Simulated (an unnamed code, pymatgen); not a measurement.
# Ba3V: calculated diffraction lines

Space group P6_3/mmc (no. 194), a = 7.9286 Å, c = 5.9655 Å.

| site | atom | x | y | z |
| --- | --- | --- | --- | --- |
| 6h | Ba | 0.1763 | 0.3527 | 1/4 |
| 2d | V | 1/3 | 2/3 | 3/4 |

The structure is made up (other elements in a known structure type) and was relaxed with DFT (PBEsol) in that symmetry; it need not be stable.

Give the powder pattern for Co Kα (mean) X-rays, λ = 1.79026 Å, 2θ from 0° to 75° (lines of intensity 1 or more; isotropic B of 0.68 Å² (Ba) and 0.64 Å² (V)).

| 2θ (°) | d (Å) | I | hkl |
| --- | --- | --- | --- |
| 22.930 | 4.5033 | 14.6 | 101 |
| 26.100 | 3.9643 | 4.2 | 110 |
| 30.227 | 3.4332 | 24.8 | 200 |
| 34.927 | 2.9828 | 23.0 | 002 |
| 35.014 | 2.9756 | 100.0 | 201 |
| 40.353 | 2.5952 | 4.1 | 210 |
| 44.118 | 2.3835 | 2.1 | 112 |
| 46.045 | 2.2888 | 1.2 | 300 |
| 46.849 | 2.2517 | 14.4 | 202 |
| 49.529 | 2.1369 | 2.2 | 301 |
| 53.693 | 1.9821 | 17.9 | 220 |
| 54.412 | 1.9579 | 3.4 | 212 |
| 55.893 | 1.9100 | 1.3 | 103 |
| 59.071 | 1.8158 | 1.1 | 302 |
| 59.130 | 1.8142 | 1.5 | 311 |
| 62.692 | 1.7207 | 17.4 | 203 |
| 62.861 | 1.7166 | 2.6 | 400 |
| 65.670 | 1.6509 | 19.0 | 222 |
| 65.724 | 1.6496 | 13.9 | 401 |
| 71.992 | 1.5230 | 3.0 | 321 |
| 73.769 | 1.4914 | 2.4 | 004 |
| 73.976 | 1.4878 | 3.2 | 402 |

The strongest lines are 201 at 35.01°, 200 at 30.23° and 002 at 34.93°. These are simulated lines (pymatgen; kinematic powder X-ray diffraction, neutral independent atoms without anomalous dispersion, Lorentz-polarisation factor of an unpolarised beam without monochromator).

Intensity goes as |F|² × multiplicity × Lorentz-polarisation factor, with F = Σ f exp(−B s²) × Σ exp 2πi(hx + ky + lz) over the elements, s = sin θ/λ (f in electrons):

| hkl | s (Å⁻¹) | Ba: f·T × phase sum | V: f·T × phase sum | abs F | m | LP | I |
| --- | --- | --- | --- | --- | --- | --- | --- |
| 201 | 0.168 | 45.79 × (-5.12) | 17.74 × (-1.73) | 265.1 | 12 | 19.4 | 100.0 |
| 300 | 0.218 | 41.92 × (-2.06) | 15.92 × (2.00) | 54.7 | 6 | 10.5 | 1.2 |
| 202 | 0.222 | 41.65 × (2.96) | 15.79 × (1.00) | 139.0 | 12 | 10.1 | 14.4 |

For 201, |F| is 85 % of what all atoms in phase would give; for 300 it is 19 %.

Measured cost of the runs behind these results (Ba3V), all on 4 threads of Arm Neoverse V2, shared host:

| program | run | level | atoms | k-mesh | cutoff | wall time |
| --- | --- | --- | --- | --- | --- | --- |
| pymatgen | X-ray powder pattern | – | – | – | – | 1.2 s |
| unnamed code | cell relaxation | PBEsol, spin-polarised | 8 | 4×4×5 | 420 eV | 61 s |

[A formula made up here can match a known compound.]
